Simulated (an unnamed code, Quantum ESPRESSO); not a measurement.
## InP (111), zinc blende: a film clamped to its substrate

A thin film takes the in-plane lattice of its substrate and is free along the normal. How do the free axis and the stress follow the misfit? The strained cell has c along the film normal; unstrained it is a = 4.1585 Å, b = 4.1585 Å, c = 10.1863 Å, α = 90.00°, β = 90.00°, γ = 120.00°, with 6 atoms.

Calculated with Quantum ESPRESSO 7.5, PBEsol, PseudoDojo 0.4.1 norm-conserving potentials, cutoff 1170 eV, Fermi–Dirac smearing 0.02 eV, k-mesh 8×8×3, no spin polarisation, no spin-orbit coupling.

Relaxed positions at 0 %:

```csv
atom,x,y,z
In,0.0000,0.0000,0.0000
In,0.3333,0.6667,0.3333
In,0.6667,0.3333,0.6667
P,0.0000,0.0000,0.7500
P,0.3333,0.6667,0.0833
P,0.6667,0.3333,0.4167
```

```csv
ε∥ (%),a (Å),c (Å),ε⊥ (%),"σ (GPa, tension positive)"
−3,4.0338,10.3814,1.916,−4.52
−1,4.1170,10.2489,0.615,−1.44
0,4.1585,10.1863,0.000,−0.01
1,4.2001,10.1241,−0.610,1.33
2,4.2417,10.0647,−1.193,2.58
3,4.2833,10.0070,−1.760,3.73
```

**Question.** A film of this kind shows the reflection with d = c/9 at 2θ = 84.465° (Cu Kα1, λ = 1.5406 Å). What are its in-plane strain and stress?

Least squares with y = y0 + y1 ε + y2 ε² (ε in %) gives ε⊥ = −0.004 + (−0.6126) ε + (0.0091) ε² and σ = −0.01 + (1.377) ε + (−0.043) ε² GPa. The linear terms put the ratio of free to applied strain at −0.613 and the biaxial modulus at 138 GPa.

Bragg's law gives c = 9λ/(2 sin θ) = 10.3144 Å, so ε⊥ = 1.257 %. Solving the quadratic for the root near zero gives ε∥ = −2.00 % and σ = −2.93 GPa. The run was made at −2 % and its stress is −2.94 GPa.

The negative ε² term means that the crystal stiffens in compression and softens in tension.

The same fit over all rows at other levels or in other programs gives the strain ratio = −0.610 with PBEsol (Quantum ESPRESSO, GBRV) and −0.613 with PBEsol (unnamed code).

Measured cost of this study's runs, whether or not they are used above (PBEsol, InP), on shared hosts:

| program | run | atoms | k-mesh | cutoff | hardware | runs | wall time |
| --- | --- | --- | --- | --- | --- | --- | --- |
| unnamed code | cell relaxation | 2 | 8×8×8 | 600 eV | 8 threads of Arm Neoverse V1 | 1 | 3.1 s |
| unnamed code | cell relaxation and bands | 6 | 8×8×3 | 600 eV | 8 threads of Arm Neoverse V1 | 7 | 13 to 18 s each |

[Logs are printed without paths, hosts, clocks, repeated set-up lines and the standing remarks that a program may print on its own settings, such as how far it seeks lower states.]
